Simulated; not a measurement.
## Bands, cutoff and cost in G0W0 for CF/CF (chair bilayer)

Wanted: a G0W0 gap for CF/CF (chair bilayer) that is converged in bands and cutoff, or an estimate of the limit.

Method: G0W0 on PBEsol, plane waves, PAW; PAW set soft_1.

## (1) The structure

The cell holds 8 atoms: 4 C and 4 F. Its edges and angles: a = 2.578 Å, b = 2.578 Å, c = 41.400 Å, α = 90.0°, β = 90.0°, γ = 120.0°. Regions: layer 1 (CF), 4 atoms (2 C and 2 F); layer 2 (CF), 4 atoms (2 C and 2 F). Vacuum lies along c.

The structure was relaxed with PBEsol-D3(BJ). The runs that relaxed it are not among those shown. The Coulomb interaction is cut off across the vacuum.

## (2) 88 empty bands, screening to 30 eV

Now the one-shot GW correction: screening in the RPA, then the self-energy of the levels asked for. This step takes PAW set soft_1 files.

Contents of input.yaml:

```yaml
crystal:
  lattice:
    - [2.5775055562, 0.0, 0.0]
    - [-1.2887527781, 2.2321852901, 0.0]
    - [0.0, 0.0, 41.4]
  atoms:
    - { symbol: C, position: [0.3333333333, 0.6666666667, 0.435123484] }
    - { symbol: C, position: [0.6666666667, 0.3333333333, 0.4232093919] }
    - { symbol: F, position: [0.3333333333, 0.6666666667, 0.4680511874] }
    - { symbol: F, position: [0.6666666667, 0.3333333333, 0.3902742307] }
    - { symbol: C, position: [0.6666666667, 0.3333333333, 0.5767906081] }
    - { symbol: C, position: [0.0, 0.0, 0.564876516] }
    - { symbol: F, position: [0.6666666667, 0.3333333333, 0.6097257693] }
    - { symbol: F, position: [0.0, 0.0, 0.5319488126] }
  periodic: [true, true, false]
kpoints:
  mp_grid: { grid: [6, 6, 1] }
hamiltonian:
  xc: pbesol
  pseudopotentials: { kind: paw, paw: { folder: soft_1 }, xc_functional: pbe }
scf:
  occupations: { method: fixed }
gw:
  n_empty_bands: 88
  ecut_chi: 30
  qp_bands: [v2, c2]
  qp_kpoints: band_edges
  screening: { model: contour_deformation }
```

On the command line:

```bash
dft run input.yaml --threads 4 --pin off --max-ram 17510MiB --backend cpu --events-out ev --progress --plain --runs-dir out
```

Numbers of over 12 decimals in the logs are rounded to 6 here.

The program printed:

```text
Engine: dft, aarch64-unknown-linux-gnu
Pseudopotentials: kind: paw
Pseudopotential: C, paw, valence charge 4, recommended cutoff 420 eV (normal), soft_1/C.paw
Pseudopotential: F, paw, valence charge 7, recommended cutoff 420 eV (normal), soft_1/F.paw
Functional definition: PBEsol
  exchange = pbesol_x
  correlation = pbesol_c
Crystal: 8 atoms, lattice volume = 238.194 Å³
Basis set: ecut = 420 eV, 4765 PW (Γ)
Bands: 30, of which v1, the nominal top of the filled ones, is band 22 counted from 1 (21 counted from 0)
Symmetry: 12 space group operations
Space group: P-3m1 (ITA 164), of the structure as read, at distance tolerance 6.2e-5 Å
k-points: 7 of 36
Non-local potential: C, projectors of the file, l = 0: 2, l = 1: 2, l = 2: 1
Non-local potential: F, projectors of the file, l = 0: 2, l = 1: 2, l = 2: 1
PAW form: soft (Blöchl's): semilocal exchange-correlation on the pseudo side does not see the compensation charge
PAW frozen core: C, regenerated for the run's functional, and the local potential with it (the file was generated under x = pbe(κ = 0.804, μ = 0.219515), c = pbe(β = 0.066725))
PAW frozen core: F, regenerated for the run's functional, and the local potential with it (the file was generated under x = pbe(κ = 0.804, μ = 0.219515), c = pbe(β = 0.066725))
PAW one-centre angular grid: C, 110 points (default); XC on 64 Gauss nodes
PAW one-centre angular grid: F, 110 points (default); XC on 64 Gauss nodes
Initial density: superposition of atomic densities (neutral atoms: chi_scale 0, normalization atom)
Initial wavefunctions: pseudopotential atomic-orbital guess
Functional: x = pbesol(κ = 0.804, μ = 0.123457), c = pbesol(β = 0.046)
SCF iter   1: F=—  HF=-4186.005769 eV  |F-HF|=—  |Δ(HF+E_count)|=         —  Δρ=6.63e-2  dr2=4.54e0  ethr=3.10e-3  ⟨swp⟩=6.3  Hψ=1156  notcnv=0  defer=40
preconditioner: auto → Resta (q_TF=auto, 2.059 Å⁻¹)  ε∞=1.7  [insulator: Δε(μ)=3.556 eV  Ē_g=18.965 eV  n_scr=26 (ndim 8)  ℏωp=16.0 eV  f_vac=0.715  ε∞_Penn≈1.7  vacuum switching on, ρ_ref=2.6e-2 e/Å³]
SCF iter   2: F=—  HF=-4184.764603 eV  |F-HF|=—  |Δ(HF+E_count)|=    1.24e0  Δρ=3.06e-2  dr2=8.14e-1  ethr=3.10e-3  ⟨swp⟩=2.3  Hψ=439  notcnv=0  defer=40
SCF iter   3: F=—  HF=-4184.599845 eV  |F-HF|=—  |Δ(HF+E_count)|=   1.65e-1  Δρ=1.24e-2  dr2=2.48e-1  ethr=1.85e-3  ⟨swp⟩=3.4  Hψ=443  notcnv=0  defer=40
SCF iter   4: F=—  HF=-4184.542528 eV  |F-HF|=—  |Δ(HF+E_count)|=   5.73e-2  Δρ=1.72e-3  dr2=2.78e-3  ethr=5.64e-4  ⟨swp⟩=2.7  Hψ=425  notcnv=0  defer=40
SCF iter   5: F=—  HF=-4184.542895 eV  |F-HF|=—  |Δ(HF+E_count)|=   3.68e-4  Δρ=2.47e-4  dr2=5.66e-5  ethr=6.32e-6  ⟨swp⟩=3.6  Hψ=509  notcnv=0  defer=42
SCF iter   6: F=—  HF=-4184.542916 eV  |F-HF|=—  |Δ(HF+E_count)|=   2.06e-5  Δρ=1.17e-4  dr2=3.50e-5  ethr=1.29e-7  ⟨swp⟩=3.3  Hψ=460  notcnv=0  defer=41
SCF iter   7: F=—  HF=-4184.542915 eV  |F-HF|=—  |Δ(HF+E_count)|=   1.27e-6  Δρ=5.42e-5  dr2=8.48e-6  ethr=7.96e-8  ⟨swp⟩=3.3  Hψ=408  notcnv=0  defer=41
SCF iter   8: F=—  HF=-4184.542914 eV  |F-HF|=—  |Δ(HF+E_count)|=   4.63e-7  Δρ=3.01e-5  dr2=2.62e-6  ethr=1.93e-8  ⟨swp⟩=1.7  Hψ=237  notcnv=0  defer=41
SCF iter   9: F=—  HF=-4184.542914 eV  |F-HF|=—  |Δ(HF+E_count)|=   1.60e-7  Δρ=7.55e-6  dr2=1.28e-7  ethr=5.95e-9  ⟨swp⟩=2.7  Hψ=338  notcnv=0  defer=41
SCF iter  10: F=-4184.542914 eV  HF=-4184.542914 eV  |F-HF|=6.18e-11  |Δ(HF+E_count)|=   1.07e-8  Δρ=1.14e-6  dr2=2.44e-9  ethr=2.27e-10  ⟨swp⟩=18.3  Hψ=1321  notcnv=0
SCF 1 converged in 10 iterations: F = -4184.542914 eV  dr2 = 2.44e-9
  greatest PAW one-centre occupation: 0.933 electrons in one spin orbital (limit 2), on the F atom at site 7 (counted from 0), in its partial waves of l = 0
NSCF: frozen V_eff on 7 k-points
G₀W₀ screening: q 1/7
[... further progress lines ...]
SCF converged after 10 iterations
Free energy (F): -4184.542914 eV
Harris-Foulkes:  -4184.542914 eV  (|F-HF|=6.18e-11)
Internal energy: -4184.542914 eV  (E = F + TS)
E sigma→0 (E₀):  -4184.542914 eV
Fermi energy:    -7.568087 eV
--- Per-component energies (eV) ---
  E_band       = -765.984691
  E_kinetic    = 1138.718141
  E_local      = -204682.269156  (includes V_loc(G=0)·N_el)
  E_nonlocal   = 441.830287
  E_hartree    = 101637.514319
  E_xc         = -487.863665
  E_vxc        = -619.635072  (∫ρ·V_xc dr)
  E_paw        = -1174.966130  (= ΣΔE_a)
  E_vpaw       = -319.651740  (= ΣTr[D̂ρ^β])
  E_aug_tail   = 0.002759  (compensation charges beyond the density's cutoff)
  E_ewald      = 98942.236358
  E_core_change = 0.254173  (= ΣΔE_core)
  E_smearing   = -0.000000  (= −TS)
  E_closure    = -0.000000  (closes the sum)
  Σ components = -4184.542914   (vs F -4184.542914, Δ=0.00e0)
--- Band table (eV; the first three rows and the last of 7) ---
  k-point 0: bands = [... 18 lower, -7.5763, -7.5763, -7.5681, -7.5681, -4.6154, -4.3302, -0.1945, -0.1859, ... 4 higher]
  k-point 1: bands = [... 18 lower, -9.0624, -9.0459, -8.1342, -8.1200, -3.5082, -3.2703, 0.0121 (0.0121°), 0.0890 (0.0890°), ... 4 higher]
  k-point 2: bands = [... 18 lower, -11.0833, -11.0007, -8.8268, -8.8021, -2.5102, -2.4676, 0.6328, 0.8009, ... 4 higher]
  k-point 6: bands = [... 18 lower, -11.3862, -11.3215, -10.7230, -10.7230, 1.4102, 1.4120, 1.4120, 1.4226, ... 4 higher]
  ° read free of the cell's end (the report's vacuum.weakly_bound_levels)
  °? not known for the slab's own: over its row's bound_up_to_ev there, or no deeper under its free states than its continued_xc_part_ev in size
--- G₀W₀: contour deformation, 5 samples at zero and on the imaginary axis and 2 off it, 36 q-points, 88 empty bands' worth ---
  eigenvalues of the whole cell's RPA ε∞ on this k-mesh (on a slab, of 1 + 4πα/V) = 1.1646, 1.6287, 1.6287; static W/v taken at q = 0 is 0.690228
  bands read: the sum over 110 bands ends inside a degenerate multiplet in 1 slot, whose members it reads at an even weight; the widest, k=6: bands 110 to 111 (counted from 1) at 1/2 each
  gw.qp_kpoints: band_edges: 4 of 7 stored k-points solved, in 1 pass; an edge of the gap read off the rows below is read off those points alone
    valence top: of the k-points left out ik 4 came nearest to being solved in a further pass, in band 22 (counted from 1, as in the quasiparticle table): it holds the edge there only if its correction is more favourable than any solved in that band by at least 1.594 eV; those differ by 0.912 eV
    conduction bottom: of the k-points left out ik 4 came nearest to being solved in a further pass, in band 23 (counted from 1, as in the quasiparticle table): it holds the edge there only if its correction is more favourable than any solved in that band by at least 2.575 eV; those differ by 0.212 eV
  `?` marks the rows in doubt; gw_qp.tsv's column doubts and the gw_qp event give each row's grounds
    ik  band        ε_KS         Σx   Σc(E_QP)       V_xc       Z   E_QP_lin       E_QP  E_QP is
     0    21     -7.5681   -25.6122     3.2257   -21.0447  0.8468    -8.9261    -8.9100  root
     0    22     -7.5681   -25.6122     3.2257   -21.0447  0.8468    -8.9261    -8.9100  root
     0    23     -4.6154   -11.0780    -3.3318   -16.7525  0.8586    -2.2148    -2.2727  root
     0    24     -4.3302   -11.5531    -3.3745   -17.3758  0.8561    -1.8114    -1.8821  root
     1    21     -8.1342   -26.8738     3.5479   -21.6362  0.8429    -9.8529    -9.8238  root
     1    22     -8.1200   -26.9258     3.5511   -21.6813  0.8429    -9.8425    -9.8134  root
     1    23     -3.5082   -11.4814    -3.4448   -17.4065  0.8545    -0.9474    -1.0279  root
     1    24     -3.2703   -11.7808    -3.5032   -17.8555  0.8524    -0.5985    -0.6989  root ?
     2    21     -8.8268   -28.5006     4.0079   -22.3756  0.8376   -11.0008   -10.9439  root
     2    22     -8.8021   -28.5760     4.0114   -22.4444  0.8378   -10.9791   -10.9222  root
     2    23     -2.5102   -10.3961    -3.6411   -16.5922  0.8521     0.1383     0.0447  root
     2    24     -2.4676   -10.3583    -3.6535   -16.5806  0.8519     0.1980     0.1011  root
     3    21     -9.0786   -28.9931     4.1670   -22.5745  0.8358   -11.3992   -11.3302  root
     3    22     -9.0495   -29.0755     4.1702   -22.6514  0.8359   -11.3722   -11.3034  root
     3    23     -2.2346    -8.8770    -3.7332   -15.1085  0.8536     0.3495     0.2638  root
     3    24     -2.2165    -8.8943    -3.7320   -15.1210  0.8535     0.3638     0.2782  root
```

Wall time 10 s (4 threads of Arm Neoverse V2, shared host); peak memory 0.6 GiB.

In the SCF lines HF is the Harris–Foulkes energy and dr2 the Hartree energy of the density residual, in eV; the loop may stop once dr2 is under the threshold and the program's other checks hold. Hψ counts applications of the Hamiltonian.

This step gave:

| Quantity | Value |
| --- | --- |
| bands summed | 110 |
| plane waves in the screening matrix | 37 |
| q-points in the mesh | 36 |
| G0W0 gap on the mesh | 6.637 eV |
| k of the valence top | 0, 0, 0 |
| k of the conduction bottom | 0, 0, 0 |
| starting gap on the mesh | 2.953 eV |
| Z at the valence top | 0.8468 |
| Z at the conduction bottom | 0.8586 |
| least direct G0W0 gap on the computed points | 6.637 eV |

The gap on the mesh goes from 2.95 eV to 6.64 eV, a correction of +3.68 eV. Between the two edge states, bare exchange in place of the xc potential would open the gap by 10.24 eV, and correlation takes back 6.56 eV.

## (3) 220 empty bands, screening to 55 eV

Another rung: the empty bands reach about as high as the screening cutoff, so the two stay in balance.

Edit input.yaml of step 2 so:

```diff
@@ -22,5 +22,6 @@
   occupations: { method: fixed }
+  convergence: { dr2_threshold: 1.0e-10 }
 gw:
-  n_empty_bands: 88
-  ecut_chi: 30
+  n_empty_bands: 220
+  ecut_chi: 55.0
   qp_bands: [v2, c2]
```

The program printed:

```text
[...]
Crystal: 8 atoms, lattice volume = 238.194 Å³
Basis set: ecut = 420 eV, 4765 PW (Γ)
Bands: 30, of which v1, the nominal top of the filled ones, is band 22 counted from 1 (21 counted from 0)
[... 1 set-up line as in the run before ...]
[...]
k-points: 7 of 36
[...]
SCF iter   1: F=—  HF=-4186.005769 eV  |F-HF|=—  |Δ(HF+E_count)|=         —  Δρ=6.63e-2  dr2=4.54e0  ethr=3.10e-3  ⟨swp⟩=6.3  Hψ=1156  notcnv=0  defer=40
[...]
SCF iter  11: F=-4184.542914 eV  HF=-4184.542914 eV  |F-HF|=5.73e-11  |Δ(HF+E_count)|=   1.10e-9  Δρ=1.65e-7  dr2=8.66e-11  ethr=1.00e-12  ⟨swp⟩=18.0  Hψ=1646  notcnv=0
SCF 1 converged in 11 iterations: F = -4184.542914 eV  dr2 = 8.66e-11
[...]
NSCF: frozen V_eff on 7 k-points
G₀W₀ screening: q 1/7
[... further progress lines ...]
SCF converged after 11 iterations
Free energy (F): -4184.542914 eV
[...]
Internal energy: -4184.542914 eV  (E = F + TS)
E sigma→0 (E₀):  -4184.542914 eV
Fermi energy:    -7.568048 eV
[...]
--- Band table (eV; the first three rows and the last of 7) ---
  k-point 0: bands = [... 18 lower, -7.5762, -7.5762, -7.5680, -7.5680, -4.6154, -4.3302, -0.1945, -0.1859, ... 4 higher]
  k-point 1: bands = [... 18 lower, -9.0623, -9.0459, -8.1342, -8.1200, -3.5081, -3.2703, 0.0122 (0.0122°), 0.0891 (0.0891°), ... 4 higher]
  k-point 2: bands = [... 18 lower, -11.0832, -11.0007, -8.8267, -8.8021, -2.5102, -2.4676, 0.6329, 0.8010, ... 4 higher]
  k-point 6: bands = [... 18 lower, -11.3862, -11.3214, -10.7229, -10.7229, 1.4102, 1.4120, 1.4120, 1.4226, ... 4 higher]
  ° read free of the cell's end (the report's vacuum.weakly_bound_levels)
[...]
0    21     -7.5680   -25.6122     3.3426   -21.0446  0.8321    -8.8061    -8.7930  root
     0    22     -7.5680   -25.6122     3.3426   -21.0446  0.8321    -8.8061    -8.7930  root
     0    23     -4.6154   -11.0780    -3.5865   -16.7525  0.8513    -2.4847    -2.5273  root
     0    24     -4.3302   -11.5531    -3.6246   -17.3758  0.8480    -2.0798    -2.1321  root
     1    21     -8.1342   -26.8738     3.7699   -21.6362  0.8276    -9.6229    -9.6018  root
     1    22     -8.1200   -26.9258     3.7762   -21.6813  0.8276    -9.6093    -9.5882  root
     1    23     -3.5081   -11.4814    -3.7058   -17.4065  0.8464    -1.2338    -1.2888  root
     1    24     -3.2703   -11.7808    -3.7619   -17.8555  0.8436    -0.8911    -0.9575  root
[...]
3    21     -9.0785   -28.9931     4.5438   -22.5744  0.8196   -10.9953   -10.9534  root
     3    22     -9.0495   -29.0755     4.5513   -22.6514  0.8196   -10.9639   -10.9223  root
     3    23     -2.2345    -8.8770    -4.1057   -15.1085  0.8456    -0.0582    -0.1086  root
     3    24     -2.2164    -8.8943    -4.1038   -15.1210  0.8454    -0.0431    -0.0935  root
```

Wall time 25 s (4 threads); peak memory 1.1 GiB; 94 s of CPU time.

Numbers from this step:

```
bands summed                                 : 242
plane waves in the screening matrix          : 249
q-points in the mesh                         : 36
G0W0 gap on the mesh                         : 6.266 eV
k of the valence top                         : 0, 0, 0
k of the conduction bottom                   : 0, 0, 0
starting gap on the mesh                     : 2.953 eV
Z at the valence top                         : 0.8321
Z at the conduction bottom                   : 0.8513
least direct G0W0 gap on the computed points : 6.266 eV
```

Against the run with 6×6×1 mesh, 88 empty bands, screening to 30 eV, PAW set soft_1 files, the gap moves by −0.37 eV.

## (4) Convergence and cost

Times are wall times on 4 threads of Arm Neoverse V2, shared host, good to a factor of about two.

| mesh | files | frequency | bands summed | cutoff (eV) | start (eV) | G0W0 (eV) | time | host memory (GiB) |
| --- | --- | --- | --- | --- | --- | --- | --- | --- |
| 6×6×1 | PAW set soft_1 | contour deformation | 110 | 30 | 2.953 | 6.637 | 10 s | 0.60 |
| 6×6×1 | PAW set soft_1 | contour deformation | 242 | 55 | 2.953 | 6.266 | 25 s | 1.1 |

The parts of the quasiparticle energy at the two band edges (eV; QP = start + Σx + Σc − Vxc):

| run | edge | start | Σx | Σc | Vxc | Z | QP |
| --- | --- | --- | --- | --- | --- | --- | --- |
| 110 bands | valence top | -7.57 | -25.61 | 3.23 | -21.04 | 0.85 | -8.91 |
| 110 bands | conduction bottom | -4.62 | -11.08 | -3.33 | -16.75 | 0.86 | -2.27 |
| 242 bands | valence top | -7.57 | -25.61 | 3.34 | -21.04 | 0.83 | -8.79 |
| 242 bands | conduction bottom | -4.62 | -11.08 | -3.59 | -16.75 | 0.85 | -2.53 |

## (5) Summary of results

| Property | Result |
| --- | --- |
| 110 bands, 30 eV | 6.637 eV |
| 242 bands, 55 eV | 6.266 eV |
| estimated limit in bands and cutoff | 5.96 eV |
| mesh and start | 6×6×1, PBEsol |

**Reading.** A line in one over the bands through the two rungs gives 5.96 eV, −0.31 eV from the top rung; with two points alone it is an unchecked estimate. The rungs stand 0.68 eV (110 bands) and 0.31 eV (242 bands) from it. From 110 to 242 bands the gap moves by −0.37 eV while the time grows 2.4-fold. Σc changes by +0.12 eV at the valence top and −0.25 eV at the conduction bottom, so the conduction edge carries most of the change. The mesh in the plane is coarse for a sheet; gap and any exciton binding can still move on denser ones.

[Paths, hosts, dates, memory and timing lines, banners, echoed tables and standing remarks are left out of the program output.]

[Logs are printed without paths, hosts, clocks, repeated set-up lines and the standing remarks that a program may print on its own settings, such as how far it seeks lower states.]

[Runs of the session that timed out or met a known fault of the program may be left out.]

[Cells called generated may have been cut or substituted from an entry of the Crystallography Open Database or the Materials Project.]

[Hosts, paths, dates, database ids (printed as entryN), source tags and the programs' standing remarks are cut or masked in the printed files.]
